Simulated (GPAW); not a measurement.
# Settings that the conductance of a Fe chain with a Cl atom on top of one atom needs, part 5 of 6

Wanted: a convergence study of zero-bias transport through a Fe chain with a Cl atom on top of one atom, with run times.

GPAW 26.7.0; GPAW LCAO, PAW setups; Landauer transmission from Green's functions with principal layers (ASE), zero bias.

So far, conductance (G₀): step 2 (the reference run) 1.96; step 9 (k-points along the lead 49, n lead 1, period 2.26 Å) 1.85; step 10 (k-points along the lead 25, n lead 2, period 4.52 Å) 1.96; step 13 (grid spacing 0.3 Å) 1.96; step 14 (grid spacing 0.26 Å) 1.96.

**17. Varying the grid spacing**

File run.py:

```python
import json
import numpy as np
from ase import Atoms
from ase.transport.calculators import TransportCalculator
from gpaw import GPAW, FermiDirac
from gpaw.lcao.tools import get_lcao_hamiltonian
from scipy.linalg import eigh

# The junction with lead layers at both ends, along the third cell vector
device = Atoms(
    ['Fe', 'Fe', 'Fe', 'Fe', 'Fe', 'Fe', 'Cl', 'Fe', 'Fe', 'Fe', 'Fe', 'Fe'],
    positions=[
        [4.50000, 4.50000, 1.13000],
        [4.50000, 4.50000, 3.39000],
        [4.50000, 4.50000, 5.65000],
        [4.50000, 4.50000, 7.91000],
        [4.50000, 4.50000, 10.17000],
        [4.50000, 4.50000, 12.43000],
        [6.38030, 4.50000, 12.43000],
        [4.50000, 4.50000, 14.69000],
        [4.50000, 4.50000, 16.95000],
        [4.50000, 4.50000, 19.21000],
        [4.50000, 4.50000, 21.47000],
        [4.50000, 4.50000, 23.73000]],
    cell=[[9.0, 0.0, 0.0], [0.0, 9.0, 0.0], [0.0, 0.0, 24.86]],
    pbc=True,
    magmoms=[3.0, 3.0, 3.0, 3.0, 3.0, 3.0, 0.0, 3.0, 3.0, 3.0, 3.0, 3.0])

# One principal layer of the lead: the first 3 atoms of the device
lead = Atoms(
    ['Fe', 'Fe', 'Fe'],
    positions=[
        [4.50000, 4.50000, 1.13000],
        [4.50000, 4.50000, 3.39000],
        [4.50000, 4.50000, 5.65000]],
    cell=[[9.0, 0.0, 0.0], [0.0, 9.0, 0.0], [0.0, 0.0, 6.78]],
    pbc=True,
    magmoms=[3.0, 3.0, 3.0])

settings = dict(mode='lcao', basis='szp(dzp)', xc='LDA', h=0.14,
                occupations=FermiDirac(0.1), maxiter=250,
                mixer=dict(beta=0.05, nmaxold=8, weight=100.0),
                convergence=dict(density=0.0001))
energies = np.arange(-2, 2 + 1e-9, 0.05)
eta = 0.0001
n1, n2 = 1, 1
# k and -k transmit alike, so half of the mesh across the current serves
mesh = [(i, j) for i in range(n1) for j in range(n2) if (i, j) <= (-i % n1, -j % n2)]
weights = np.array([1 if (i, j) == (-i % n1, -j % n2) else 2 for i, j in mesh]) / (n1 * n2)

# [... helper functions left out ...]
fermi_lead = ground_state(lead, (1, 1, 17), 'lead.txt')
fermi_device = ground_state(device, (1, 1, 3), 'device.txt')
# [... loop over the mesh left out, but for ...]
        # Shift the lead onto the potential of the device's first layer
        shift = ((H[:, 0, 0] - H0[:, 0, 0]) / S0[0, 0]).real.mean()
# [...]
kT = 8.617333e-5 * 200
bias = [0.1, 0.2, 0.5, 1.0, 1.5, 2.0]
# [... integrals and printing left out ...]
```

Launch:

```bash
> OMP_NUM_THREADS=1 OPENBLAS_NUM_THREADS=2 python run.py
```

What it wrote:

```text
basis functions: device 108, principal layer 27
Fermi level: lead -0.5380 eV, device -0.5295 eV; lead shifted by 0.0051 eV
largest coupling past the next layer 3.94e-05 eV, largest misfit of the first layer 0.015 eV
  E-E_F (eV)   T up        T down      channels up  channels down
    -2.000    1.9169e+00  9.9670e-01    4.0000    1.0000
    -1.950    2.8597e+00  9.9693e-01    4.0000    1.0000
    -1.900    2.9326e+00  9.9718e-01    4.0000    1.0000
[...]
1.950    9.9472e-01  2.4094e+00    1.0000    3.0000
     2.000    9.9471e-01  2.2092e+00    1.0000    3.0000
conductance at 200 K: 1.9613 G0 a cell; thermopower 0.4825 uV/K
current from the zero-bias T(E) at 0.1 V: 15.178 uA
current from the zero-bias T(E) at 0.2 V: 30.305 uA
current from the zero-bias T(E) at 0.5 V: 76.878 uA
current from the zero-bias T(E) at 1.0 V: 160.24 uA
current from the zero-bias T(E) at 1.5 V: 237.65 uA
current from the zero-bias T(E) at 2.0 V: 306.77 uA
```

It took 3.1 min on 2 threads of Intel Xeon Platinum 8559C (Emerald Rapids), shared host; peak memory 2.7 GiB.

Each spin. Table of transmission, zone mean by energy, zero at the Fermi level:

```
energy (eV)  T, spin up  T, spin down
     -2.000        1.92         0.997
     -1.900        2.93         0.997
     -1.800        2.88         0.998
     -1.600        2.76         0.999
     -1.400        2.55         0.999
     -1.200        2.30         0.996
     -1.000        2.16          1.15
     -0.800       0.829          2.31
     -0.600       0.859          2.57
     -0.400       0.855          2.79
     -0.200       0.822          3.02
      0.000       0.709          3.22
      0.200       0.152          4.09
      0.400       0.789          4.37
      0.450       0.894          4.43
      0.600       0.985          3.79
      0.800       0.999          2.97
      1.000       0.999          2.97
      1.200       0.997          2.95
      1.400       0.996          2.94
      1.600       0.995          2.88
      1.800       0.995          2.72
      2.000       0.995          2.21
```

The conductance equals that of the base run to 0.2 %.

**18. Convergence in the grid spacing**

The runs and the base run on one axis.

This step: convergence of the conductance (GPAW 26.7.0).

The conductance stays at 1.96 G₀ for grid spacing from 0.14 to 0.3 Å.

**19. Lead periods between scatterer and principal layer, 8 atoms: buffer = 0**

Lead periods next to the scatterer let its potential die away before the semi-infinite lead is joined.

This step: GPAW LCAO, PAW setups; Landauer transmission from Green's functions with principal layers (ASE), zero bias (GPAW 26.7.0).

System of this step: Fe chain with a Cl atom on top of one atom. The cell holds 8 atoms: 7 Fe and 1 Cl. Its edges and angles: a = 9.000 Å, b = 9.000 Å, c = 15.820 Å, α = 90.0°, β = 90.0°, γ = 90.0°. Regions: left lead, 3 atoms (3 Fe); channel, 2 atoms (1 Fe and 1 Cl); right lead, 3 atoms (3 Fe). Vacuum lies along a and b. The structure is stacked along c, and the current runs across the ab planes.

Edit run.py of step 17 so:

```diff
@@ -10,3 +10,3 @@
 device = Atoms(
-    ['Fe', 'Fe', 'Fe', 'Fe', 'Fe', 'Fe', 'Cl', 'Fe', 'Fe', 'Fe', 'Fe', 'Fe'],
+    ['Fe', 'Fe', 'Fe', 'Fe', 'Cl', 'Fe', 'Fe', 'Fe'],
     positions=[
@@ -16,13 +16,9 @@
         [4.50000, 4.50000, 7.91000],
+        [6.38030, 4.50000, 7.91000],
         [4.50000, 4.50000, 10.17000],
         [4.50000, 4.50000, 12.43000],
-        [6.38030, 4.50000, 12.43000],
-        [4.50000, 4.50000, 14.69000],
-        [4.50000, 4.50000, 16.95000],
-        [4.50000, 4.50000, 19.21000],
-        [4.50000, 4.50000, 21.47000],
-        [4.50000, 4.50000, 23.73000]],
-    cell=[[9.0, 0.0, 0.0], [0.0, 9.0, 0.0], [0.0, 0.0, 24.86]],
+        [4.50000, 4.50000, 14.69000]],
+    cell=[[9.0, 0.0, 0.0], [0.0, 9.0, 0.0], [0.0, 0.0, 15.82]],
     pbc=True,
-    magmoms=[3.0, 3.0, 3.0, 3.0, 3.0, 3.0, 0.0, 3.0, 3.0, 3.0, 3.0, 3.0])
+    magmoms=[3.0, 3.0, 3.0, 3.0, 0.0, 3.0, 3.0, 3.0])
 
@@ -39,3 +35,3 @@
 
-settings = dict(mode='lcao', basis='szp(dzp)', xc='LDA', h=0.14,
+settings = dict(mode='lcao', basis='szp(dzp)', xc='LDA', h=0.18,
                 occupations=FermiDirac(0.1), maxiter=250,
@@ -52,3 +48,3 @@
 fermi_lead = ground_state(lead, (1, 1, 17), 'lead.txt')
-fermi_device = ground_state(device, (1, 1, 3), 'device.txt')
+fermi_device = ground_state(device, (1, 1, 5), 'device.txt')
 # [... loop over the mesh left out, but for ...]
```

What it wrote:

```text
basis functions: device 72, principal layer 27
Fermi level: lead -0.5379 eV, device -0.5159 eV; lead shifted by 0.0176 eV
largest coupling past the next layer 3.94e-05 eV, largest misfit of the first layer 0.194 eV
  E-E_F (eV)   T up        T down      [channel counts left out]
    -2.000    1.9186e+00  9.9718e-01
    -1.950    2.8672e+00  9.9738e-01
    -1.900    2.9331e+00  9.9761e-01
    -1.850    2.9234e+00  9.9785e-01
    -1.800    2.9083e+00  9.9811e-01
    -1.750    2.8785e+00  9.9838e-01
    -1.700    2.8494e+00  9.9865e-01
    -1.650    2.8117e+00  9.9891e-01
    -1.600    2.7654e+00  9.9914e-01
    -1.550    2.7104e+00  9.9932e-01
    -1.500    2.6472e+00  9.9942e-01
    -1.450    2.5768e+00  9.9940e-01
    -1.400    2.5005e+00  9.9923e-01
    -1.350    2.4185e+00  9.9886e-01
    -1.300    2.3259e+00  9.9824e-01
    -1.250    2.1860e+00  9.9742e-01
[...]
1.650    9.9576e-01  2.8849e+00
     1.700    9.9564e-01  2.8615e+00
     1.750    9.9554e-01  2.8281e+00
     1.800    9.9545e-01  2.7794e+00
     1.850    9.9538e-01  2.7067e+00
     1.900    9.9532e-01  2.5963e+00
     1.950    9.9528e-01  2.4296e+00
     2.000    9.9525e-01  2.1883e+00
conductance at 200 K: 1.9596 G0 a cell; thermopower 0.4924 uV/K
current from the zero-bias T(E) at 0.1 V: 15.165 uA
current from the zero-bias T(E) at 0.2 V: 30.289 uA
current from the zero-bias T(E) at 0.5 V: 76.777 uA
current from the zero-bias T(E) at 1.0 V: 160.07 uA
current from the zero-bias T(E) at 1.5 V: 237.76 uA
current from the zero-bias T(E) at 2.0 V: 306.78 uA
```

Run time: 51 s. Hardware: 2 threads; peak memory 1.1 GiB.

This step gave:

```
conductance                                 : 1.960 G₀
largest misfit of the first principal layer : 0.1936 eV
shift that aligns the lead                  : 0.01755 eV
basis functions of the junction             : 72
transmission at the Fermi level, spin up    : 0.7051
site moments                                : 3.193, 3.180, 3.149, 2.414, 0.06858, 3.149, 3.180, 3.193 μB
```

Each spin. Table of transmission, zone mean by energy, zero at the Fermi level:

```
energy (eV)  T, spin up  T, spin down
      -2.00        1.92         0.997
      -1.90        2.93         0.998
      -1.80        2.91         0.998
      -1.70        2.85         0.999
      -1.55        2.71         0.999
      -1.45        2.58         0.999
      -1.35        2.42         0.999
      -1.25        2.19         0.997
      -1.15        2.29         0.997
      -1.05        2.27          1.19
      -0.90       0.706          2.11
      -0.80       0.827          2.35
      -0.70       0.849          2.47
      -0.60       0.857          2.57
      -0.50       0.858          2.68
      -0.40       0.853          2.79
      -0.25       0.833          2.96
      -0.15       0.804          3.08
      -0.05       0.750          3.18
       0.00       0.705          3.22
       0.05       0.637          3.25
       0.15       0.364          3.96
       0.25     0.00254          4.18
       0.40       0.803          4.35
       0.50       0.949          4.41
       0.60       0.986          3.90
       0.70       0.996          3.01
       0.80       0.999          2.97
       0.90       1.000          2.96
       1.05       0.999          2.96
       1.15       0.998          2.95
       1.25       0.998          2.95
       1.35       0.997          2.94
       1.45       0.996          2.93
       1.55       0.996          2.91
       1.70       0.996          2.86
       1.80       0.995          2.78
       1.90       0.995          2.60
       2.00       0.995          2.19
```

Not self-consistent under bias; the bias window is split evenly. Table of current through one cell, from the zero-bias transmission by bias:

```
bias (V)  current through one cell, from the zero-bias transmission (μA)
   0.100                                                            15.2
   0.200                                                            30.3
   0.500                                                            76.8
   1.000                                                             160
   1.500                                                             238
   2.000                                                             307
```

Site moment by atom:

```
atom  site moment (μB)
 Fe1              3.19
 Fe2              3.18
 Fe3              3.15
 Fe4              2.41
 Cl5              0.07
 Fe6              3.15
 Fe7              3.18
 Fe8              3.19
```

The conductance equals that of the base run to 0.2 %. Couplings past the next layer reach 3.9e-5 eV, small enough to drop; the matrix elements of the cell's first layer differ from the bulk lead's by up to 0.19 eV. That layer keeps its own values in the calculation, and only beyond it is the lead taken as perfect.

**20. Lead periods between scatterer and principal layer, 10 atoms: buffer = 1**

System of this step: Fe chain with a Cl atom on top of one atom. The cell holds 10 atoms: 9 Fe and 1 Cl. Cell: a = 9.000 Å, b = 9.000 Å, c = 20.340 Å, α = 90.0°, β = 90.0°, γ = 90.0°. Regions: left lead, 4 atoms (4 Fe); channel, 2 atoms (1 Fe and 1 Cl); right lead, 4 atoms (4 Fe). Vacuum lies along a and b. The structure is stacked along c, and the current runs across the ab planes.

Edit run.py of step 19 so:

```diff
@@ -10,3 +10,3 @@
 device = Atoms(
-    ['Fe', 'Fe', 'Fe', 'Fe', 'Cl', 'Fe', 'Fe', 'Fe'],
+    ['Fe', 'Fe', 'Fe', 'Fe', 'Fe', 'Cl', 'Fe', 'Fe', 'Fe', 'Fe'],
     positions=[
@@ -16,9 +16,11 @@
         [4.50000, 4.50000, 7.91000],
-        [6.38030, 4.50000, 7.91000],
         [4.50000, 4.50000, 10.17000],
+        [6.38030, 4.50000, 10.17000],
         [4.50000, 4.50000, 12.43000],
-        [4.50000, 4.50000, 14.69000]],
-    cell=[[9.0, 0.0, 0.0], [0.0, 9.0, 0.0], [0.0, 0.0, 15.82]],
+        [4.50000, 4.50000, 14.69000],
+        [4.50000, 4.50000, 16.95000],
+        [4.50000, 4.50000, 19.21000]],
+    cell=[[9.0, 0.0, 0.0], [0.0, 9.0, 0.0], [0.0, 0.0, 20.34]],
     pbc=True,
-    magmoms=[3.0, 3.0, 3.0, 3.0, 0.0, 3.0, 3.0, 3.0])
+    magmoms=[3.0, 3.0, 3.0, 3.0, 3.0, 0.0, 3.0, 3.0, 3.0, 3.0])
 
@@ -48,3 +50,3 @@
 fermi_lead = ground_state(lead, (1, 1, 17), 'lead.txt')
-fermi_device = ground_state(device, (1, 1, 5), 'device.txt')
+fermi_device = ground_state(device, (1, 1, 4), 'device.txt')
 # [... loop over the mesh left out, but for ...]
```

What it wrote:

```text
basis functions: device 90, principal layer 27
Fermi level: lead -0.5379 eV, device -0.5338 eV; lead shifted by 0.0150 eV
largest coupling past the next layer 3.94e-05 eV, largest misfit of the first layer 0.034 eV
  E-E_F (eV)   T up        T down      [channel counts left out]
    -2.000    2.0655e+00  9.9687e-01
    -1.950    2.8991e+00  9.9711e-01
    -1.900    2.9272e+00  9.9738e-01
    -1.850    2.9120e+00  9.9766e-01
    -1.800    2.8932e+00  9.9796e-01
    -1.750    2.8733e+00  9.9826e-01
    -1.700    2.8482e+00  9.9855e-01
    -1.650    2.8175e+00  9.9882e-01
    -1.600    2.7801e+00  9.9906e-01
    -1.550    2.7349e+00  9.9923e-01
    -1.500    2.6811e+00  9.9931e-01
    -1.450    2.6183e+00  9.9927e-01
    -1.400    2.5457e+00  9.9906e-01
    -1.350    2.4636e+00  9.9863e-01
    -1.300    2.3642e+00  9.9795e-01
    -1.250    2.2052e+00  9.9704e-01
[...]
1.650    9.9577e-01  2.8929e+00
     1.700    9.9567e-01  2.8765e+00
     1.750    9.9558e-01  2.8546e+00
     1.800    9.9551e-01  2.8238e+00
     1.850    9.9546e-01  2.7776e+00
     1.900    9.9541e-01  2.7037e+00
     1.950    9.9538e-01  2.5790e+00
     2.000    9.9536e-01  2.3633e+00
conductance at 200 K: 1.9511 G0 a cell; thermopower 0.5228 uV/K
current from the zero-bias T(E) at 0.1 V: 15.099 uA
current from the zero-bias T(E) at 0.2 V: 30.14 uA
current from the zero-bias T(E) at 0.5 V: 76.209 uA
current from the zero-bias T(E) at 1.0 V: 159.35 uA
current from the zero-bias T(E) at 1.5 V: 237.01 uA
current from the zero-bias T(E) at 2.0 V: 306.24 uA
```

Wall time 77 s (2 threads); peak memory 1.2 GiB.

Numbers from this step:

- conductance: 1.951 G₀
- largest misfit of the first principal layer: 0.03420 eV
- shift that aligns the lead: 0.01496 eV
- basis functions of the junction: 90
- transmission at the Fermi level, spin up: 0.6972
- transmission at the Fermi level, spin down: 3.214

Each spin. The transmission, zone mean by energy, zero at the Fermi level:

```
energy (eV)  T, spin up  T, spin down
      -2.00        2.07         0.997
      -1.90        2.93         0.997
      -1.80        2.89         0.998
      -1.70        2.85         0.999
      -1.55        2.73         0.999
      -1.45        2.62         0.999
      -1.35        2.46         0.999
      -1.25        2.21         0.997
      -1.15        2.31         0.996
      -1.05        2.27          1.19
      -0.90       0.699          2.15
      -0.80       0.823          2.34
      -0.70       0.845          2.45
      -0.60       0.853          2.55
      -0.50       0.853          2.67
      -0.40       0.848          2.79
      -0.25       0.827          2.96
      -0.15       0.798          3.07
      -0.05       0.743          3.17
       0.00       0.697          3.21
       0.05       0.628          3.25
       0.15       0.349          3.80
       0.25     0.00596          4.17
       0.40       0.813          4.37
       0.50       0.952          4.40
       0.60       0.987          4.02
       0.70       0.997          3.00
       0.80       0.999          2.97
       0.90       1.000          2.96
       1.05       0.999          2.96
       1.15       0.998          2.95
       1.25       0.997          2.95
       1.35       0.997          2.94
       1.45       0.996          2.93
       1.55       0.996          2.92
       1.70       0.996          2.88
       1.80       0.996          2.82
       1.90       0.995          2.70
       2.00       0.995          2.36
```

Not self-consistent under bias; the bias window is split evenly. Table of current through one cell, from the zero-bias transmission by bias:

```
bias (V)  current through one cell, from the zero-bias transmission (μA)
   0.100                                                            15.1
   0.200                                                            30.1
   0.500                                                            76.2
   1.000                                                             159
   1.500                                                             237
   2.000                                                             306
```

Site moment by atom:

```
atom  site moment (μB)
 Fe1              3.20
 Fe2              3.19
 Fe3              3.18
 Fe4              3.15
 Fe5              2.44
 Cl6              0.07
 Fe7              3.15
 Fe8              3.18
 Fe9              3.19
Fe10              3.20
```

The conductance, 1.95 G₀, lies 0.5 % below that of the base run. Couplings past the next layer reach 3.9e-5 eV, small enough to drop; the matrix elements of the cell's first layer differ from the bulk lead's by up to 0.034 eV. That layer keeps its own values in the calculation, and only beyond it is the lead taken as perfect.

(Continued in part 6 of 6.)

[Logs are printed without paths, hosts, clocks, repeated set-up lines and the standing remarks that a program may print on its own settings, such as how far it seeks lower states.]

[Hosts, paths, dates, database ids (printed as entryN), source tags and the programs' standing remarks are cut or masked in the printed files.]
